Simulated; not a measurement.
## How fast states decay through H2BrCl

Aim: relax a made-up compound, H2BrCl, and see how good a tunnel barrier it would be. It is built by putting Br for part of the Cl in the HCl structure of space group Cmc2_1, with the volume rescaled by atomic radii. The parent structure comes from the Materials Project.

Method: r2SCAN DFT, plane waves, PAW files, in the first sound run; inputs show where later runs differ.

The structure was built from a prototype and need not be the compound's stable phase.

### Step 1. The starting structure

The structure is monoclinic, space group Cm (No. 8). Conventional cell: a = 5.324 Å, b = 6.328 Å, c = 5.446 Å, α = 90.00°, β = 90.00°, γ = 90.00°. Nearest to H lie 1 Br at 1.36 Å. Nearest to H lie 1 Cl at 1.36 Å. Br has 1 H at 1.36 Å nearest. Nearest to Cl lie 1 H at 1.36 Å. It derives from HCl. Br for part of the Cl in the HCl structure of space group Cmc2_1. Farther neighbours and most contacts between anions are not listed.

### Step 2. Cell and atoms at rest

The substituted atoms don't fit the parent's cell, so cell and atoms relax together. A small smearing keeps the run stable in case the gap closes on the way.

File input.yaml:

```yaml
crystal:
  lattice:
    - [3.1640222301, -2.6621281331, 0.0]
    - [3.1640222301, 2.6621281331, 0.0]
    - [0.0, 0.0, 5.4464964547]
  atoms:
    - { symbol: H, position: [0.06192968, 0.93807032, 0.32681648] }
    - { symbol: H, position: [0.93807032, 0.06192968, 0.82681648] }
    - { symbol: Br, position: [0.24201269, 0.75798731, 0.50318352] }
    - { symbol: Cl, position: [0.75798731, 0.24201269, 0.00318352] }
kpoints:
  mp_grid: { grid: [6, 6, 4] }
scf:
  occupations: { method: gaussian, width: 0.03 }
hamiltonian:
  xc: r2scan
output:
  forces: true
  stress: true
relax:
  f_tol: 0.02
  max_steps: 60
  cell: {}
```

Launch:

```bash
dft run input.yaml --threads 2 --pin off --max-ram 4096MiB --backend cpu --events-out ev --progress --plain --runs-dir out
```

Numbers of over 12 decimals in the logs are rounded to 6 here.

Log:

```text
Engine: dft, aarch64-unknown-linux-gnu
Pseudopotentials: kind: paw
Pseudopotential: H, paw, valence charge 1, recommended cutoff 500 eV (meta_gga), H.paw
Pseudopotential: Br, paw, valence charge 7, recommended cutoff 500 eV (meta_gga), Br.paw
Pseudopotential: Cl, paw, valence charge 7, recommended cutoff 500 eV (meta_gga), Cl.paw
Functional definition: r2SCAN
  parameter k0 = 0.174
  parameter k1 = 0.065
  parameter a1 = 4.9479
  exchange = r2scan_x(k0 = k0, k1 = k1, a1 = a1)
  correlation = r2scan_c
Crystal: 4 atoms, lattice volume = 91.752 Å³
Basis set: ecut = 500 eV, 2341 PW (Γ), exchange–correlation on 128×128×160 points (64 copies of the dense FFT grid, shifted against one another)
Bands: 12, of which v1, the nominal top of the filled ones, is band 8 counted from 1 (7 counted from 0)
Symmetry: 2 space group operations
Space group: Cm (ITA 8), of the structure as read, at distance tolerance 4.5e-5 Å
k-points: 47 of 144 (time reversal used)
Non-local potential: H, projectors of the file, l = 0: 2, l = 1: 1
Non-local potential: Br, projectors of the file, l = 0: 2, l = 1: 2, l = 2: 2
Non-local potential: Cl, projectors of the file, l = 0: 2, l = 1: 2, l = 2: 2
PAW form: soft (Blöchl's): semilocal exchange-correlation on the pseudo side does not see the compensation charge
PAW frozen core: Br, regenerated for the run's functional (the file was generated under x = pbe(κ = 0.804, μ = 0.219515), c = pbe(β = 0.066725))
PAW frozen core: Cl, regenerated for the run's functional (the file was generated under x = pbe(κ = 0.804, μ = 0.219515), c = pbe(β = 0.066725))
PAW one-centre angular grid: H, 302 points (default); XC on 160 Gauss nodes
PAW one-centre angular grid: Br, 302 points (default); XC on 160 Gauss nodes
PAW one-centre angular grid: Cl, 302 points (default); XC on 160 Gauss nodes
Initial density: superposition of atomic densities (neutral atoms: chi_scale 0, normalization atom), corrected by the library's trained network
Initial wavefunctions: pseudopotential atomic-orbital guess
Functional: x = r2scan, c = r2scan; τ floored in thin density (d = 2e-4 eV/Å³)
SCF iter   1: F=—  HF=-3909.879425 eV  |F-HF|=—  |Δ(HF+E_count)|=         —  Δρ=3.40e-3  dr2=8.62e-3  dr2_τ=3.67e-2  ethr=1.77e-3  ⟨swp⟩=7.0  Hψ=4331  notcnv=0
preconditioner: auto → none  [insulator: Δε(μ)=5.731 eV  Ē_g=13.472 eV  σ=0.030 eV  W_gap=1.00  n_scr=16 (ndim 8)  ℏωp=15.5 eV  f_vac=0.056  D(μ)=0.00/eV (n_scr^D=0)  ε∞_Penn≈2.3]
SCF iter   2: F=—  HF=-3909.848724 eV  |F-HF|=—  |Δ(HF+E_count)|=   3.07e-2  Δρ=1.37e-3  dr2=7.23e-4  dr2_τ=1.46e-4  ethr=5.39e-5  ⟨swp⟩=2.9  Hψ=1520  notcnv=0
SCF iter   3: F=—  HF=-3909.848584 eV  |F-HF|=—  |Δ(HF+E_count)|=   1.40e-4  Δρ=5.79e-4  dr2=1.14e-4  dr2_τ=1.07e-5  ethr=4.52e-6  ⟨swp⟩=2.3  Hψ=839  notcnv=0
SCF iter   4: F=—  HF=-3909.848646 eV  |F-HF|=—  |Δ(HF+E_count)|=   6.22e-5  Δρ=1.09e-4  dr2=5.26e-6  dr2_τ=6.89e-7  ethr=7.15e-7  ⟨swp⟩=2.7  Hψ=984  notcnv=0
SCF iter   5: F=—  HF=-3909.848650 eV  |F-HF|=—  |Δ(HF+E_count)|=   4.11e-6  Δρ=2.14e-5  dr2=5.27e-7  dr2_τ=3.55e-8  ethr=3.29e-8  ⟨swp⟩=2.0  Hψ=846  notcnv=0
SCF iter   6: F=-3909.848650 eV  HF=-3909.848650 eV  |F-HF|=1.90e-8  |Δ(HF+E_count)|=   7.50e-9  Δρ=6.86e-6  dr2=1.94e-8  dr2_τ=2.52e-9  ethr=6.25e-10  ⟨swp⟩=5.2  Hψ=2234  notcnv=0
SCF 1 converged in 6 iterations: F = -3909.848650 eV  dr2 = 1.94e-8
  greatest PAW one-centre occupation: 0.930 electrons in one spin orbital (limit 2), on the Cl atom at site 3 (counted from 0), in its partial waves of l = 0
relax step   1: F+E_penalty+E_count = -3909.84865029 eV  Δ(F+E_penalty+E_count) = +0.000e0 eV  max|allowed force component| = 1.665e0 eV/Å  Δτ_max = 0.0000 Å  P = +0.628 GPa  Ω = 91.752 Å³  (6 SCF iters, dr2 threshold 1.00e-7 eV, accepted)
Crystal: 4 atoms, lattice volume = 90.407 Å³
Basis set: ecut = 500 eV, 2321 PW (Γ), exchange–correlation on 128×128×160 points (64 copies of the dense FFT grid, shifted against one another)
Initial density: handed on by an earlier stage of this run
Initial wavefunctions: those handed on with the density
iter 1 solved again at ethr=8.08e-4 eV; its pass at ethr=3.10e-3 eV (dr2=1.29e-1 eV) is discarded
SCF iter   1: F=—  HF=-3909.925251 eV  |F-HF|=—  |Δ(HF+E_count)|=         —  Δρ=1.60e-2  dr2=1.31e-1  dr2_τ=5.22e-1  ethr=8.08e-4  ⟨swp⟩=1.0  Hψ=4470  notcnv=0
automatic band count: iteration 1 solves 11 bands in place of 12: the levels show a gap, and the empty bands left out lie too high to hold charge; the band table lists the bands solved (type scf.n_extra_bands for more)
preconditioner: auto → none  [insulator: Δε(μ)=5.551 eV  Ē_g=12.845 eV  σ=0.030 eV  W_gap=1.00  n_scr=16 (ndim 8)  ℏωp=15.6 eV  f_vac=0.077  D(μ)=0.00/eV (n_scr^D=0)  ε∞_Penn≈2.5]
SCF iter   2: F=—  HF=-3909.917253 eV  |F-HF|=—  |Δ(HF+E_count)|=   8.00e-3  Δρ=7.12e-3  dr2=2.17e-2  dr2_τ=1.53e-3  ethr=8.08e-4  ⟨swp⟩=3.0  Hψ=1181  notcnv=0
SCF iter   3: F=—  HF=-3909.919656 eV  |F-HF|=—  |Δ(HF+E_count)|=   2.40e-3  Δρ=3.61e-3  dr2=4.11e-3  dr2_τ=3.01e-4  ethr=1.36e-4  ⟨swp⟩=2.3  Hψ=973  notcnv=0
SCF iter   4: F=—  HF=-3909.921459 eV  |F-HF|=—  |Δ(HF+E_count)|=   1.80e-3  Δρ=3.73e-4  dr2=1.15e-4  dr2_τ=1.70e-5  ethr=2.57e-5  ⟨swp⟩=2.5  Hψ=968  notcnv=0
SCF iter   5: F=—  HF=-3909.921458 eV  |F-HF|=—  |Δ(HF+E_count)|=   1.28e-6  Δρ=1.19e-4  dr2=9.88e-6  dr2_τ=1.12e-6  ethr=7.17e-7  ⟨swp⟩=2.0  Hψ=810  notcnv=0
SCF iter   6: F=—  HF=-3909.921461 eV  |F-HF|=—  |Δ(HF+E_count)|=   3.02e-6  Δρ=2.85e-5  dr2=4.55e-7  dr2_τ=4.80e-8  ethr=6.17e-8  ⟨swp⟩=2.0  Hψ=805  notcnv=0
SCF iter   7: F=-3909.921461 eV  HF=-3909.921461 eV  |F-HF|=7.08e-9  |Δ(HF+E_count)|=   3.51e-7  Δρ=5.67e-6  dr2=2.18e-8  dr2_τ=1.75e-9  ethr=2.50e-9  ⟨swp⟩=5.0  Hψ=2158  notcnv=0
SCF 2 converged in 7 iterations: F = -3909.921461 eV  dr2 = 2.18e-8
  greatest PAW one-centre occupation: 0.931 electrons in one spin orbital (limit 2), on the Cl atom at site 3 (counted from 0), in its partial waves of l = 0
relax step   2: F+E_penalty+E_count = -3909.92146095 eV  Δ(F+E_penalty+E_count) = -7.281e-2 eV  max|allowed force component| = 4.406e-1 eV/Å  Δτ_max = 0.1835 Å  P = +0.336 GPa  Ω = 90.407 Å³  energy of the carried Pulay correction = +2.090e-4 eV  (7 SCF iters, dr2 threshold 4.00e-7 eV, accepted)
Crystal: 4 atoms, lattice volume = 89.719 Å³
Basis set: ecut = 500 eV, 2289 PW (Γ), exchange–correlation on 128×128×160 points (64 copies of the dense FFT grid, shifted against one another)
iter 1 solved again at ethr=4.69e-4 eV; its pass at ethr=3.10e-3 eV (dr2=7.50e-2 eV) is discarded
SCF iter   1: F=—  HF=-3909.938804 eV  |F-HF|=—  |Δ(HF+E_count)|=         —  Δρ=1.35e-2  dr2=7.76e-2  dr2_τ=3.77e-1  ethr=4.69e-4  ⟨swp⟩=1.0  Hψ=4459  notcnv=0
automatic band count: iteration 1 solves 11 bands in place of 12: the levels show a gap, and the empty bands left out lie too high to hold charge; the band table lists the bands solved (type scf.n_extra_bands for more)
preconditioner: auto → none  [insulator: Δε(μ)=5.607 eV  Ē_g=12.892 eV  σ=0.030 eV  W_gap=1.00  n_scr=16 (ndim 8)  ℏωp=15.7 eV  f_vac=0.052  D(μ)=0.00/eV (n_scr^D=0)  ε∞_Penn≈2.5]
SCF iter   2: F=—  HF=-3909.960693 eV  |F-HF|=—  |Δ(HF+E_count)|=   2.19e-2  Δρ=6.15e-3  dr2=1.40e-2  dr2_τ=1.08e-3  ethr=4.69e-4  ⟨swp⟩=3.1  Hψ=1155  notcnv=0
SCF iter   3: F=—  HF=-3909.963532 eV  |F-HF|=—  |Δ(HF+E_count)|=   2.84e-3  Δρ=2.44e-3  dr2=2.79e-3  dr2_τ=1.91e-4  ethr=8.73e-5  ⟨swp⟩=2.2  Hψ=948  notcnv=0
SCF iter   4: F=—  HF=-3909.963927 eV  |F-HF|=—  |Δ(HF+E_count)|=   3.95e-4  Δρ=4.13e-4  dr2=7.46e-5  dr2_τ=8.94e-6  ethr=1.75e-5  ⟨swp⟩=2.7  Hψ=962  notcnv=0
SCF iter   5: F=—  HF=-3909.963962 eV  |F-HF|=—  |Δ(HF+E_count)|=   3.55e-5  Δρ=1.11e-4  dr2=7.67e-6  dr2_τ=1.00e-6  ethr=4.66e-7  ⟨swp⟩=2.2  Hψ=875  notcnv=0
SCF iter   6: F=—  HF=-3909.963965 eV  |F-HF|=—  |Δ(HF+E_count)|=   2.29e-6  Δρ=2.41e-5  dr2=4.35e-7  dr2_τ=2.50e-8  ethr=4.80e-8  ⟨swp⟩=2.0  Hψ=813  notcnv=0
SCF iter   7: F=-3909.963965 eV  HF=-3909.963965 eV  |F-HF|=1.74e-9  |Δ(HF+E_count)|=   1.66e-7  Δρ=4.66e-6  dr2=1.80e-8  dr2_τ=2.48e-9  ethr=2.50e-9  ⟨swp⟩=5.0  Hψ=2115  notcnv=0
SCF 3 converged in 7 iterations: F = -3909.963965 eV  dr2 = 1.80e-8
relax step   3: F+E_penalty+E_count = -3909.96396495 eV  Δ(F+E_penalty+E_count) = -4.250e-2 eV  max|allowed force component| = 2.802e-1 eV/Å  Δτ_max = 0.1635 Å  P = +0.027 GPa  Ω = 89.719 Å³  energy of the carried Pulay correction = +3.173e-4 eV  (7 SCF iters, dr2 threshold 4.00e-7 eV, accepted)
[...]
relax step   4: F+E_penalty+E_count = -3909.96418604 eV  Δ(F+E_penalty+E_count) = -2.211e-4 eV  max|allowed force component| = 2.767e-1 eV/Å  Δτ_max = 0.0006 Å  P = +0.027 GPa  Ω = 89.678 Å³  energy of the carried Pulay correction = +3.237e-4 eV  (2 SCF iters, dr2 threshold 4.00e-7 eV, accepted)
[...]
relax step   5: F+E_penalty+E_count = -3909.97308634 eV  Δ(F+E_penalty+E_count) = -8.900e-3 eV  max|allowed force component| = 5.354e-2 eV/Å  Δτ_max = 0.0525 Å  P = +0.041 GPa  Ω = 86.928 Å³  energy of the carried Pulay correction = +7.644e-4 eV  (6 SCF iters, dr2 threshold 4.00e-7 eV, accepted)
[...]
relax step   6: F+E_penalty+E_count = -3909.97391380 eV  Δ(F+E_penalty+E_count) = -8.275e-4 eV  max|allowed force component| = 3.538e-2 eV/Å  Δτ_max = 0.0124 Å  P = -0.006 GPa  Ω = 87.731 Å³  energy of the carried Pulay correction = +6.343e-4 eV  (5 SCF iters, dr2 threshold 1.79e-7 eV, accepted)
[...]
relax step   7: F+E_penalty+E_count = -3909.97391777 eV  Δ(F+E_penalty+E_count) = -3.974e-6 eV  max|allowed force component| = 4.135e-2 eV/Å  Δτ_max = 0.0359 Å  P = -0.030 GPa  Ω = 88.132 Å³  energy of the carried Pulay correction = +5.697e-4 eV  (6 SCF iters, dr2 threshold 7.82e-8 eV, accepted)
[...]
relax step   8: F+E_penalty+E_count = -3909.97411945 eV  Δ(F+E_penalty+E_count) = -2.017e-4 eV  max|allowed force component| = 1.878e-2 eV/Å  Δτ_max = 0.0246 Å  P = +0.006 GPa  Ω = 88.237 Å³  energy of the carried Pulay correction = +5.530e-4 eV  (5 SCF iters, dr2 threshold 1.07e-7 eV, accepted)
Basis set: ecut = 500 eV, 2269 PW (Γ), exchange–correlation on 120×120×160 points (64 copies of the dense FFT grid, shifted against one another)
Initial wavefunctions: pseudopotential atomic-orbital guess (no wavefunctions were taken with the density)
iter 1 solved again at ethr=5.31e-7 eV; its pass at ethr=3.10e-3 eV (dr2=8.50e-5 eV) is discarded
SCF iter   1: F=—  HF=-3909.973599 eV  |F-HF|=—  |Δ(HF+E_count)|=         —  Δρ=4.13e-5  dr2=1.81e-7  dr2_τ=6.57e-7  ethr=5.31e-7  ⟨swp⟩=3.4  Hψ=6011  notcnv=0
preconditioner: auto → none  [insulator: Δε(μ)=5.567 eV  Ē_g=13.490 eV  σ=0.030 eV  W_gap=1.00  n_scr=16 (ndim 8)  ℏωp=15.8 eV  f_vac=0.043  D(μ)=0.00/eV (n_scr^D=0)  ε∞_Penn≈2.4]
SCF iter   2: F=—  HF=-3909.973600 eV  |F-HF|=—  |Δ(HF+E_count)|=   8.87e-7  Δρ=2.11e-5  dr2=4.22e-8  dr2_τ=7.31e-8  ethr=1.13e-9  ⟨swp⟩=2.9  Hψ=1043  notcnv=0
SCF iter   3: F=—  HF=-3909.973600 eV  |F-HF|=—  |Δ(HF+E_count)|=   3.49e-7  Δρ=5.18e-6  dr2=7.01e-9  dr2_τ=3.98e-9  ethr=2.64e-10  ⟨swp⟩=2.0  Hψ=940  notcnv=0
SCF iter   4: F=—  HF=-3909.973600 eV  |F-HF|=—  |Δ(HF+E_count)|=   1.98e-8  Δρ=5.51e-7  dr2=1.89e-10  dr2_τ=5.52e-11  ethr=4.38e-11  ⟨swp⟩=2.0  Hψ=940  notcnv=0
SCF iter   5: F=-3909.973600 eV  HF=-3909.973600 eV  |F-HF|=2.55e-11  |Δ(HF+E_count)|=  1.08e-10  Δρ=2.50e-7  dr2=2.83e-11  dr2_τ=7.94e-12  ethr=1.00e-12  ⟨swp⟩=6.0  Hψ=2435  notcnv=0
SCF 9 converged in 5 iterations: F = -3909.973600 eV  dr2 = 2.83e-11
relax step   9: F+E_penalty+E_count = -3909.97360022 eV  Δ(F+E_penalty+E_count) = +5.192e-4 eV  max|allowed force component| = 1.914e-2 eV/Å  Δτ_max = 0.0000 Å  P = +0.004 GPa  Ω = 88.237 Å³  stress off target by 3.70e-2 GPa  SCF on the basis re-selected at this cell (its energy is not comparable with the rows above)  (5 SCF iters)
basis re-selected at this cell: Δ(F+E_penalty+E_count) = +5.192e-4 eV, ΔP = -0.002 GPa vs the last step (what re-selecting the basis moved, of the pressure what is left beyond the Pulay correction that the steps carried, after the strain that the cell walked since its last selection, with what the two solves' SCF thresholds leave and, on support functions, any second-order correction that the steps lacked; it is no measure of the basis error at this ecutwfc). The dense FFT grid was sized anew with the basis: this SCF ran on 30×30×40 points, the steps before it on 32×32×40, so part of this shift can come from that change (see relax.cell in the input reference). [rest of the remark cut]
SCF converged after 5 iterations
Free energy (F): -3909.973600 eV
Harris-Foulkes:  -3909.973600 eV  (|F-HF|=2.55e-11)
Internal energy: -3909.973600 eV  (E = F + TS)
E sigma→0 (E₀):  -3909.973600 eV
Fermi energy:    1.369756 eV
--- Per-component energies (eV) ---
  E_band       = -107.531135
  E_kinetic    = 318.113584
  E_local      = -612.742240  (includes V_loc(G=0)·N_el)
  E_nonlocal   = 101.649932
  E_hartree    = 175.169455
  E_xc         = -370.690610
  E_vxc        = -272.419430  (∫ρ·V_xc dr)
  E_paw        = -2937.767087  (= ΣΔE_a)
  E_vpaw       = -7.274950  (= ΣTr[D̂ρ^β])
  E_aug_tail   = -0.000725  (compensation charges beyond the density's cutoff)
  E_vtau       = 14.803781  (kinetic-family band-sum trace: ∫τ·v_τ [+ j·A + Jᵃ·Aᵃ] dr)
  E_ewald      = -583.411309
  E_core_change = -0.294601  (= ΣΔE_core)
  E_smearing   = -0.000000  (= −TS)
  E_closure    = -0.000000  (closes the sum)
  Σ components = -3909.973600   (vs F -3909.973600, Δ=0.00e0)
--- Forces (eV/Å), atoms counted from 1 ---
  atom   1  H      0.00000000    -0.01743043     0.00526501
  atom   2  H     -0.00000000    -0.01282659    -0.01482793
  atom   3  Br     0.00000000     0.01111772    -0.00157883
  atom   4  Cl    -0.00000000     0.01914391     0.01114028
  max |Σ_I F_I| component: 4.61e-6 eV/Å
--- Stress (GPa, compression-positive) ---
       -0.005332       0.000000       0.000000
        0.000000      -0.000760       0.026572
        0.000000       0.026572       0.018294
  P = ⅓ Tr σ = 0.0041 GPa (0.041 kbar)
--- Relaxed structure (8 steps of the walk, 8 accepted, 1 SCFs on fresh bases) ---
  F+E_penalty+E_count = -3909.97360022 eV   max|allowed force component| = 1.914e-2 eV/Å   (the final SCF, on the basis selected at the relaxed cell)
  cell:  # Å, volume = 88.2366 Å³
    - [3.140566, -2.622121, -0.00889637]
    - [3.140566, 2.622121, 0.00889637]
    - [0.0, 0.018201, 5.357513]
  atoms:
    - { symbol: H, position: [0.055859, 0.944141, 0.319472] }
    - { symbol: H, position: [0.933730, 0.066270, 0.829724] }
    - { symbol: Br, position: [0.251768, 0.748232, 0.509695] }
    - { symbol: Cl, position: [0.758644, 0.241356, 0.00110894] }
```

Run time: 42 s. Hardware: 2 threads of Arm Neoverse V2, shared host; peak memory 0.55 GiB; 82 s of CPU time.

Step by step:

| step | energy less that of the first step (eV) | largest force component (eV/Å) | pressure (GPa) | volume (Å³) |
| --- | --- | --- | --- | --- |
| 1 | 0.0000 | 1.6653 | 0.63 | 91.75 |
| 2 | -0.0728 | 0.4406 | 0.34 | 90.41 |
| 3 | -0.1153 | 0.2802 | 0.03 | 89.72 |
| 4 | -0.1155 | 0.2767 | 0.03 | 89.68 |
| 5 | -0.1244 | 0.0535 | 0.04 | 86.93 |
| 6 | -0.1253 | 0.0354 | -0.01 | 87.73 |
| 7 | -0.1253 | 0.0413 | -0.03 | 88.13 |
| 8 | -0.1255 | 0.0188 | 0.01 | 88.24 |
| 9* | -0.1249 | 0.0191 | 0.00 | 88.24 |

Relaxation steps marked * repeat the geometry before them on a plane-wave basis chosen anew for their cell, so energy and pressure can jump there.

The run keeps the 2 symmetry operations that it works with, so distortions that break them were not tested.

```csv
cell as run,before,after,change
a (Å),4.135,4.091,-1.1 %
b (Å),4.135,4.091,-1.1 %
c (Å),5.446,5.358,-1.6 %
α (°),90.00,89.75,-0.3 %
β (°),90.00,90.25,+0.3 %
γ (°),80.15,79.72,-0.5 %
volume (Å³/atom),22.94,22.06,-3.8 %
```

The atoms that moved most (Å, as changes of fractional coordinates times the final cell):

```
atom     dx      dy      dz  length
 Br3  0.000  -0.051   0.035   0.062
  H1  0.000   0.032  -0.039   0.050
  H2  0.000   0.023   0.016   0.028
 Cl4  0.000  -0.003  -0.011   0.012
```

Final coordinates:

```xyz
4
Lattice="3.1406 -2.6221 -0.0089 3.1406 2.6221 0.0089 0.0000 0.0182 5.3575" Properties=species:S:1:pos:R:3 pbc="T T T"
H     3.1406    2.3350    1.7195
H     3.1406   -2.2595    4.4375
Br    3.1406    1.3111    2.7351
Cl    3.1406   -1.3564    0.0013
```

Numbers from this step:

- free energy: -3909.9736 eV
- Fermi energy: 1.370 eV
- pressure: 0.004067 GPa

The largest force component on a free atom ends at 0.019 eV/Å.

(Continued in part 2 of 2.)

[Logs are printed without paths, hosts, clocks, repeated set-up lines and the standing remarks that a program may print on its own settings, such as how far it seeks lower states.]

[Hosts, paths, dates, database ids (printed as entryN), source tags and the programs' standing remarks are cut or masked in the printed files.]
